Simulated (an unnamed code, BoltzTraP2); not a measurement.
## RbTlF2 (invented, alpha-NaFeO2 type): deformation potentials from strained cells

Aim: how do the band edges of RbTlF2 (invented, alpha-NaFeO2 type) move and split under small strains? The cell was relaxed beforehand at this level; its volume lies 1.9 % over that of the starting entry.

Calculated with the unnamed code; DFT PBE, scalar-relativistic, plane waves, PAW.

## Step 1: The structure

It takes space group R-3m (No. 166, trigonal). Conventional cell: a = 4.035 Å, b = 4.035 Å, c = 19.865 Å, α = 90.00°, β = 90.00°, γ = 120.00°. Nearest to Rb lie 6 F at 2.86 Å. Nearest to Tl lie 6 F at 2.86 Å. F has 3 Rb at 2.86 Å and 3 Tl at 2.86 Å nearest. Farther neighbours and most contacts between anions are not listed.

## Step 2: Tighter thresholds

The runs that follow take small differences, which need a base closer to rest than an ordinary relaxation gives.

Input file input.yaml:

```yaml
crystal:
  lattice:
    - [2.0172962404, 1.1646865275, 6.6216730902]
    - [-2.0172962404, 1.1646865275, 6.6216730902]
    - [0.0, -2.3293730549, 6.6216730902]
  atoms:
    - { symbol: Rb, position: [1.0, 0.0, 0.0] }
    - { symbol: Tl, position: [0.5, 0.5, 0.5] }
    - { symbol: F, position: [0.2500914382, 0.2500914382, 0.2500914382] }
    - { symbol: F, position: [0.7499085618, 0.7499085618, 0.7499085618] }
kpoints:
  mp_grid: { grid: [9, 9, 9] }
hamiltonian:
  xc: pbe
scf:
  occupations: { method: fixed }
output:
  forces: true
  stress: true
  eigenvalues: true
relax:
  adjacent_minimum: "off"
  f_tol: 0.001
  max_steps: 60
  cell: { stress_tol: 0.01 }
```

Started as:

```console
> dft run input.yaml --threads 2 --pin off --max-ram 5120MiB --backend cpu --events-out ev --progress --plain --runs-dir out
```

Numbers of over 12 decimals in the logs are rounded to 6 here.

What it wrote:

```text
[...]
cell:  # Å, volume = 93.3909 Å³
    - [2.017474, 1.164789, 6.623657]
    - [-2.017474, 1.164789, 6.623657]
    - [0, -2.329579, 6.623657]
  atoms:
    - { symbol: Rb, position: [1.0, 0.0, 0.0] }
    - { symbol: Tl, position: [0.500000, 0.500000, 0.500000] }
    - { symbol: F, position: [0.250092, 0.250092, 0.250092] }
    - { symbol: F, position: [0.749908, 0.749908, 0.749908] }
[key lines of the parts left out:]
SCF converged after 6 iterations
Free energy (F): -16331.392858 eV
Fermi energy:    3.380525 eV
P = ⅓ Tr σ = -0.0040 GPa (-0.040 kbar)
```

Run time: 8.7 s. Hardware: 2 threads of Intel Xeon Platinum 8488C (Sapphire Rapids), shared host; peak memory 0.53 GiB.

Little changed from the start: no atom moved by 0.005 Å and no cell edge by 0.1 %.

Numbers from this step:

* free energy: -16331.3929 eV
* pressure: -0.004041 GPa
* energy per atom: -4082.8482 eV
* volume per atom: 23.35 Å³
* VBM k: 0.1111, 0.4444, -0.2222
* CBM k: 0.4444, 0.4444, 0.4444
* gap on the ground-state mesh: 3.606 eV
* direct gap on the ground-state mesh: 4.015 eV

## Step 3: Curvature at the band edges

Central differences along 13 directions give the curvature at each extremum. Two step lengths are used, which the caption names.

Input file input.yaml:

```yaml
crystal:
  lattice:
    - [2.0174742496, 1.1647893011, 6.6236573441]
    - [-2.0174742496, 1.1647893011, 6.6236573441]
    - [0.0, -2.3295786022, 6.6236573441]
  atoms:
    - { symbol: Rb, position: [1.0, 0.0, 0.0] }
    - { symbol: Tl, position: [0.5, 0.5, 0.5] }
    - { symbol: F, position: [0.2500923745, 0.2500923745, 0.2500923745] }
    - { symbol: F, position: [0.7499076255, 0.7499076255, 0.7499076255] }
kpoints:
  mp_grid: { grid: [9, 9, 9] }
hamiltonian:
  xc: pbe
scf:
  occupations: { method: gaussian, width: 0.01 }
  n_extra_bands: 10
output:
  eigenvalues: true
  eigenstates:
    kpoints:
      - [-0.5, -0.5, -0.5]
      - [-0.497431272, -0.502568728, -0.5]
      - [-0.498516944, -0.498516944, -0.502966112]
      - [-0.491566498, -0.491566498, -0.491566498]
      - [-0.497134956, -0.500767686, -0.502097358]
      - [-0.499232314, -0.502865044, -0.497902642]
      - [-0.492220248, -0.495852978, -0.494036613]
      - [-0.504147022, -0.507779752, -0.505963387]
      [... 204 more points cut here ...]
checkpoint:
  read: start.run
  write: ck
  compress: false
  write_wavefunctions: false
  write_every: 100000
```

What it wrote:

```text
Warning: checkpoint.read: basis.xc_grid differs: saved 2, current 1 (points along each axis for each point of the dense box; where the key is left out runs that use forces, runs that use the stress, dielectric runs by a finite field, finite-displacement phonons, runs of phonons.displacement_patterns under a GGA or a meta-GGA, phonons by method: dfpt, dielectric runs by the response, runs on support functions, runs on [...]
[...]
--- Band table (eV; the first three rows and the last of 85) ---
  k-point 0: bands = [... 14 lower, 1.9907, 2.0211, 2.0211, 2.5010, 8.0897, 9.8670, 12.0988, 12.0988, ... 6 higher]
  k-point 1: bands = [... 14 lower, 1.9169, 2.0521, 2.0752, 2.7135, 8.1661, 10.0399, 11.0277, 11.8802, ... 6 higher]
  k-point 2: bands = [... 14 lower, 1.8400, 2.0520, 2.0919, 2.9682, 8.4123, 9.3709, 10.7012, 11.4990, ... 6 higher]
  k-point 84: bands = [... 14 lower, 1.9151, 2.0094, 2.0898, 2.9614, 7.2306, 10.7839, 10.9839, 11.6364, ... 6 higher]
[key lines of the parts left out:]
SCF converged after 3 iterations
Free energy (F): -16331.392990 eV
Fermi energy:    5.183516 eV
```

Run time: 7.7 s. Hardware: 2 threads; peak memory 0.54 GiB; 15 s of CPU time.

Numbers from this step:

* free energy: -16331.3930 eV
* gap: 3.562 eV
* least direct gap at the extrema: 3.880 eV

Principal masses from central differences at 0.008 and 0.03 1/Å; none where several bands meet, where no mass tensor could be fitted or where the gap at the point is too small for a parabola. Band extrema:

```
      band          point      k1      k2       k3  valleys in the zone  degeneracy  E - E_VBM (eV)  direct gap there (eV)  m1 (m_e)  m2 (m_e)  m3 (m_e)  DOS mass of one valley (m_e)  conductivity mass (m_e)  non-parabolicity (1/eV)
conduction              T    -0.5    -0.5     -0.5                    1           1           3.562                  3.977     0.397     0.542     0.544                          0.49                    0.484                        -
conduction              L       0       0     -0.5                    3           1           3.842                   3.88     0.347     0.808      1.83                           0.8                    0.643                        -
   valence  (0.2,0.5,0.8)  0.2003  0.4987  -0.2038                    6           1               0                   4.71      2.08       2.2      7.84                          3.29                     2.82                        -
   valence              L       0       0     -0.5                    3           1         -0.0383                   3.88      1.06      3.36      7.57                             3                     2.19                        -
```

The refined gap is 3.562 eV, 44 meV under the value on the ground-state mesh, which misses an extremum. Spin–orbit coupling is left out, and with these heavy atoms it can move the edges and change the masses.

## Step 4: Strained cell: uniform, +0.5 %

Uniform scaling of the cell gives the volume potentials and the stiffness against it.

The cell differs from the one that the last finished run ended in (a 7.021 → 7.056 Å, b 7.021 → 7.056 Å, c 7.021 → 7.056 Å).

Input file input.yaml:

```yaml
crystal:
  lattice:
    - [2.0275616209, 1.1706132476, 6.6567756308]
    - [-2.0275616209, 1.1706132476, 6.6567756308]
    - [0.0, -2.3412264952, 6.6567756308]
  atoms:
    - { symbol: Rb, position: [1.0, 0.0, 0.0] }
    - { symbol: Tl, position: [0.5, 0.5, 0.5] }
    - { symbol: F, position: [0.2500923745, 0.2500923745, 0.2500923745] }
    - { symbol: F, position: [0.7499076255, 0.7499076255, 0.7499076255] }
kpoints:
  mp_grid: { grid: [6, 6, 6] }
hamiltonian:
  xc: pbe
scf:
  occupations: { method: gaussian, width: 0.01 }
  n_extra_bands: 7
output:
  forces: true
  stress: true
  eigenvalues: true
  eigenstates:
    kpoints:
      - [0.5, 0.5, 0.5]
      - [0.0, 0.0, 0.5]
      - [0.0, 0.5, 0.0]
      - [0.5, 0.0, 0.0]
      - [-0.200259165, -0.498653045, 0.203792926]
      - [-0.200259165, 0.203792926, -0.498653045]
      - [-0.498653045, -0.200259165, 0.203792926]
      - [0.203792926, -0.200259165, -0.498653045]
      - [-0.498653045, 0.203792926, -0.200259165]
      - [0.203792926, -0.498653045, -0.200259165]
  write_potential: true
  volumetric_format: npy
relax:
  adjacent_minimum: "off"
  f_tol: 0.002
  max_steps: 30
```

What it wrote:

```text
[...]
--- Relaxed structure (3 steps of the walk, 2 accepted, 0 SCFs on fresh bases) ---
  F+E_penalty+E_count = -16331.39108076 eV   max|allowed force component| = 2.780e-5 eV/Å
  atoms:
    - { symbol: Rb, position: [1.0, 0.0, -5.551115123125783e-17] }
    - { symbol: Tl, position: [0.5, 0.5, 0.5] }
    - { symbol: F, position: [0.250023, 0.250023, 0.250023] }
    - { symbol: F, position: [0.749977, 0.749977, 0.749977] }
[key lines of the parts left out:]
SCF converged after 5 iterations
Free energy (F): -16331.391081 eV
Fermi energy:    5.009543 eV
P = ⅓ Tr σ = -0.3999 GPa (-3.999 kbar)
```

Elapsed: 4.6 s, on 2 threads; peak memory 0.46 GiB; 8.8 s of CPU time.

Hardly anything moved in the relaxation; the energy changed by under 0.2 meV an atom.

From the run's Fermi level; bands 1 to 18 are filled. Levels at the listed points:

```
     k1       k2       k3  band 16 (eV)  band 17 (eV)  band 18 (eV)  band 19 (eV)  band 20 (eV)  band 21 (eV)
    0.5      0.5      0.5        -2.996        -2.996         -2.17         1.794         5.484          6.49
      0        0      0.5        -2.979        -2.976        -1.813         2.082         3.799         5.734
      0      0.5        0        -2.979        -2.976        -1.813         2.082         3.799         5.734
    0.5        0        0        -2.979        -2.976        -1.813         2.082         3.799         5.734
-0.2003  -0.4987   0.2038        -3.043        -2.997        -1.778         2.937         3.547         4.293
-0.2003   0.2038  -0.4987        -3.043        -2.997        -1.778         2.937         3.547         4.293
-0.4987  -0.2003   0.2038        -3.043        -2.997        -1.778         2.937         3.547         4.293
 0.2038  -0.2003  -0.4987        -3.043        -2.997        -1.778         2.937         3.547         4.293
-0.4987   0.2038  -0.2003        -3.043        -2.997        -1.778         2.937         3.547         4.293
 0.2038  -0.4987  -0.2003        -3.043        -2.997        -1.778         2.937         3.547         4.293
```

The pressure is -0.40 GPa.

## Step 5: Strained cell: uniform, -0.5 %

The opposite sign, so that central differences cancel the even orders.

The cell differs from the one that the last finished run ended in (a 7.056 → 6.986 Å, b 7.056 → 6.986 Å, c 7.056 → 6.986 Å).

Edit input.yaml of step 4 so:

```diff
@@ -2,5 +2,5 @@
   lattice:
-    - [2.0275616209, 1.1706132476, 6.6567756308]
-    - [-2.0275616209, 1.1706132476, 6.6567756308]
-    - [0.0, -2.3412264952, 6.6567756308]
+    - [2.0073868784, 1.1589653546, 6.5905390574]
+    - [-2.0073868784, 1.1589653546, 6.5905390574]
+    - [0.0, -2.3179307092, 6.5905390574]
   atoms:
```

What it wrote:

```text
[...]
Crystal: 4 atoms, lattice volume = 91.997 Å³
Basis set: ecut = 420 eV, 1787 PW (Γ), FFT grids on a1−a2, a2, −a2+a3, exchange–correlation on 54×96×54 points (8 copies of the dense FFT grid, shifted against one another)
Bands: 25, of which v1, the nominal top of the filled ones, is band 18 counted from 1 (17 counted from 0)
Symmetry: 12 space group operations
[...]
--- Relaxed structure (3 steps of the walk, 2 accepted, 0 SCFs on fresh bases) ---
  F+E_penalty+E_count = -16331.39106008 eV   max|allowed force component| = 4.008e-5 eV/Å
  atoms:
    - { symbol: Rb, position: [1.0, 0.0, -5.551115123125783e-17] }
    - { symbol: Tl, position: [0.500000, 0.500000, 0.500000] }
    - { symbol: F, position: [0.250161, 0.250161, 0.250161] }
    - { symbol: F, position: [0.749839, 0.749839, 0.749839] }
[key lines of the parts left out:]
SCF converged after 5 iterations
Free energy (F): -16331.391060 eV
Fermi energy:    5.334904 eV
P = ⅓ Tr σ = 0.4251 GPa (4.251 kbar)
```

It took 4.4 s on 2 threads; peak memory 0.47 GiB; 8.3 s of CPU time.

Hardly anything moved in the relaxation; the energy changed by under 0.2 meV an atom.

From the run's Fermi level; bands 1 to 18 are filled. Levels at the listed points:

```
     k1       k2       k3  band 16 (eV)  band 17 (eV)  band 18 (eV)  band 19 (eV)  band 20 (eV)  band 21 (eV)
    0.5      0.5      0.5          -3.1          -3.1        -2.204         1.784         5.496         6.578
      0        0      0.5        -3.076        -3.067        -1.808         2.055         3.804         5.824
      0      0.5        0        -3.076        -3.067        -1.808         2.055         3.804         5.824
    0.5        0        0        -3.076        -3.067        -1.808         2.055         3.804         5.824
-0.2003  -0.4987   0.2038        -3.143        -3.094        -1.767         2.938         3.559         4.333
-0.2003   0.2038  -0.4987        -3.143        -3.094        -1.767         2.938         3.559         4.333
-0.4987  -0.2003   0.2038        -3.143        -3.094        -1.767         2.938         3.559         4.333
 0.2038  -0.2003  -0.4987        -3.143        -3.094        -1.767         2.938         3.559         4.333
-0.4987   0.2038  -0.2003        -3.143        -3.094        -1.767         2.938         3.559         4.333
 0.2038  -0.4987  -0.2003        -3.143        -3.094        -1.767         2.938         3.559         4.333
```

The pressure is 0.43 GPa.

## Step 6: Strained cell: along x, +0.5 %

A stretch along x gives the potentials and stresses for that axis.

The cell differs from the one that the last finished run ended in (a 6.986 → 7.024 Å, b 6.986 → 7.024 Å, c 6.986 → 7.021 Å).

Edit input.yaml of step 5 so:

```diff
@@ -2,5 +2,5 @@
   lattice:
-    - [2.0073868784, 1.1589653546, 6.5905390574]
-    - [-2.0073868784, 1.1589653546, 6.5905390574]
-    - [0.0, -2.3179307092, 6.5905390574]
+    - [2.0275616209, 1.1647893011, 6.6236573441]
+    - [-2.0275616209, 1.1647893011, 6.6236573441]
+    - [0.0, -2.3295786022, 6.6236573441]
   atoms:
```

What it wrote:

```text
[...]
Crystal: 4 atoms, lattice volume = 93.858 Å³
Basis set: ecut = 420 eV, 1853 PW (Γ), FFT grids on a1−a2, a2, −a2+a3, exchange–correlation on 60×96×60 points (8 copies of the dense FFT grid, shifted against one another)
Bands: 25, of which v1, the nominal top of the filled ones, is band 18 counted from 1 (17 counted from 0)
Symmetry: 4 space group operations
[...]
--- Relaxed structure (3 steps of the walk, 2 accepted, 0 SCFs on fresh bases) ---
  F+E_penalty+E_count = -16331.39262280 eV   max|allowed force component| = 5.171e-4 eV/Å
  atoms:
    - { symbol: Rb, position: [1.0, 5.551115123125783e-17, 0.0] }
    - { symbol: Tl, position: [0.5, 0.5, 0.5] }
    - { symbol: F, position: [0.250191, 0.250191, 0.249765] }
    - { symbol: F, position: [0.749809, 0.749809, 0.750235] }
[key lines of the parts left out:]
SCF converged after 5 iterations
Free energy (F): -16331.392623 eV
Fermi energy:    5.115828 eV
P = ⅓ Tr σ = -0.1371 GPa (-1.371 kbar)
```

Elapsed: 8.2 s, on 2 threads; peak memory 0.51 GiB.

No atom moved by 0.005 Å in the relaxation.

From the run's Fermi level; bands 1 to 18 are filled. Levels at the listed points:

```
     k1       k2       k3  band 16 (eV)  band 17 (eV)  band 18 (eV)  band 19 (eV)  band 20 (eV)  band 21 (eV)
    0.5      0.5      0.5        -3.033        -3.029        -2.181         1.789         5.498         6.484
      0        0      0.5        -3.013        -3.004        -1.809         2.079         3.799         5.724
      0      0.5        0         -3.01        -3.005        -1.812         2.081          3.79         5.777
    0.5        0        0         -3.01        -3.005        -1.812         2.081          3.79         5.777
-0.2003  -0.4987   0.2038        -3.074        -3.028        -1.773         2.941         3.556         4.302
-0.2003   0.2038  -0.4987        -3.076        -3.027        -1.774         2.952         3.553          4.29
-0.4987  -0.2003   0.2038        -3.074        -3.028        -1.773         2.941         3.556         4.302
 0.2038  -0.2003  -0.4987        -3.076        -3.027        -1.774         2.952         3.553          4.29
-0.4987   0.2038  -0.2003        -3.074        -3.028        -1.773         2.941         3.556         4.302
 0.2038  -0.4987  -0.2003        -3.074        -3.028        -1.773         2.941         3.556         4.302
```

## Step 7: Strained cell: along x, -0.5 %

The same strain reversed: the difference of the two runs gives the linear term.

Edit input.yaml of step 6 so:

```diff
@@ -2,4 +2,4 @@
   lattice:
-    - [2.0275616209, 1.1647893011, 6.6236573441]
-    - [-2.0275616209, 1.1647893011, 6.6236573441]
+    - [2.0073868784, 1.1647893011, 6.6236573441]
+    - [-2.0073868784, 1.1647893011, 6.6236573441]
     - [0.0, -2.3295786022, 6.6236573441]
```

What it wrote:

```text
[...]
Crystal: 4 atoms, lattice volume = 92.924 Å³
Basis set: ecut = 420 eV, 1821 PW (Γ), FFT grids on a1−a2, a2, −a2+a3, exchange–correlation on 54×96×54 points (8 copies of the dense FFT grid, shifted against one another)
Bands: 25, of which v1, the nominal top of the filled ones, is band 18 counted from 1 (17 counted from 0)
Symmetry: 4 space group operations
[...]
--- Relaxed structure (3 steps of the walk, 2 accepted, 0 SCFs on fresh bases) ---
  F+E_penalty+E_count = -16331.39260118 eV   max|allowed force component| = 4.722e-4 eV/Å
  atoms:
    - { symbol: Rb, position: [1.0, 0.0, -5.551115123125783e-17] }
    - { symbol: Tl, position: [0.5, 0.5, 0.5] }
    - { symbol: F, position: [0.249985, 0.249985, 0.250428] }
    - { symbol: F, position: [0.750015, 0.750015, 0.749572] }
[key lines of the parts left out:]
SCF converged after 5 iterations
Free energy (F): -16331.392601 eV
Fermi energy:    5.225908 eV
P = ⅓ Tr σ = 0.1336 GPa (1.336 kbar)
```

Run time: 8 s. Hardware: 2 threads; peak memory 0.51 GiB; 16 s of CPU time.

No atom moved by 0.005 Å in the relaxation.

From the run's Fermi level; bands 1 to 18 are filled. Levels at the listed points:

```
     k1       k2       k3  band 16 (eV)  band 17 (eV)  band 18 (eV)  band 19 (eV)  band 20 (eV)  band 21 (eV)
    0.5      0.5      0.5        -3.067        -3.063        -2.194         1.789         5.482         6.542
      0        0      0.5        -3.042        -3.039        -1.813         2.058         3.804         5.834
      0      0.5        0        -3.045        -3.038        -1.811         2.057         3.813          5.78
    0.5        0        0        -3.045        -3.038        -1.811         2.057         3.813          5.78
-0.2003  -0.4987   0.2038        -3.112        -3.062        -1.773         2.933          3.55         4.324
-0.2003   0.2038  -0.4987         -3.11        -3.063        -1.772         2.922         3.553         4.337
-0.4987  -0.2003   0.2038        -3.112        -3.062        -1.773         2.933          3.55         4.324
 0.2038  -0.2003  -0.4987         -3.11        -3.063        -1.772         2.922         3.553         4.337
-0.4987   0.2038  -0.2003        -3.112        -3.062        -1.773         2.933          3.55         4.324
 0.2038  -0.4987  -0.2003        -3.112        -3.062        -1.773         2.933          3.55         4.324
```

(Continued in part 2 of 2.)

[Launcher and loader lines and one remark on files are left out of these logs.]

[Logs are printed without paths, hosts, clocks, repeated set-up lines and the standing remarks that a program may print on its own settings, such as how far it seeks lower states.]

[Hosts, paths, dates, database ids (printed as entryN), source tags and the programs' standing remarks are cut or masked in the printed files.]
